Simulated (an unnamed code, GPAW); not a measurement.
# Au chain with one Na atom in line: current against bias, fitted and tested on a withheld row

System: Au chain with one Na atom in line, 12 Au and 1 Na in the cell. Cell as run: a = 9.000, b = 9.000, c = 34.210 Å, angles 90.0, 90.0, 90.0°, 13 atoms.

Method: unnamed-code plane waves; relaxation of the junction with the lead ends held; GPAW LCAO, PAW setups; Landauer transmission from Green's functions with principal layers (ASE), zero bias (GPAW 26.7.0). Settings shared by all rows: DZP basis, PBE, grid spacing 0.2 Å, smearing width 0.1 eV, energies (-2, 2, 0.025) eV, broadening 0.0001 eV, 1×1×3 SCF mesh, 15 k-points along the leads, period 7.8 Å, temperature 300 K. The run had no spin polarisation, so a magnetic state, which chains and small molecules with open shells often have, wasn't tested. Spin-orbit coupling is left out, which matters for the heavy atoms here. The currents use the zero-bias T(E) throughout, which holds only while the bias is small against the distance to the nearest feature.

Current through one cell, from the zero-bias transmission. not self-consistent under bias; the bias window is split evenly.

Computed values, one withheld:

| bias (V) | current (μA) |
| --- | --- |
| 0.1 | 1.45 |
| 0.2 | 2.88 |
| 0.5 | 7.47 |
| 1 | 16.08 |
| 1.5 | ? |
| 2 | 34.75 |

Q: What current should the row at bias = 1.5 V hold? Fit a suitable law to the other rows.

**Law.** With a transmission fixed at zero bias and a window split evenly, the current is odd in the bias: the first term is the conductance and the next ones follow the change of the transmission across the window. In symbols, I = c1 V + c3 V³ + c5 V⁵, with current in μA.

**Fit.** Least squares on 5 rows gives c1 = 14.4501, c3 = 1.9318 and c5 = -0.30014.

| bias (V) | computed | fit | computed − fit |
| --- | --- | --- | --- |
| 0.1 | 1.45 | 1.447 | 0.003 |
| 0.2 | 2.88 | 2.905 | -0.025 |
| 0.5 | 7.47 | 7.457 | 0.013 |
| 1 | 16.08 | 16.082 | -0.002 |
| 2 | 34.75 | 34.750 | 0.000 |

In this fit the linear term is a conductance of 0.187 G₀ (G₀ = 77.48 μS).

**Prediction.** At bias = 1.5 V the law predicts 25.916 μA. The computed value is 25.64 μA, 0.276 below the prediction (1.1 % of it). The row lies between fitted rows, so this is an interpolation. The miss is 22 times the rms residual of the fit, 0.013.

Measured cost: 47 s on 1 thread of Arm Neoverse V1, shared host (GPAW, transmission, PBE, LCAO, NaAu12, 13 atoms, k-mesh 1×1×3, basis dzp, transverse mesh 1×1).

[Hosts, paths, dates, database ids (printed as entryN), source tags and the programs' standing remarks are cut or masked in the printed files.]
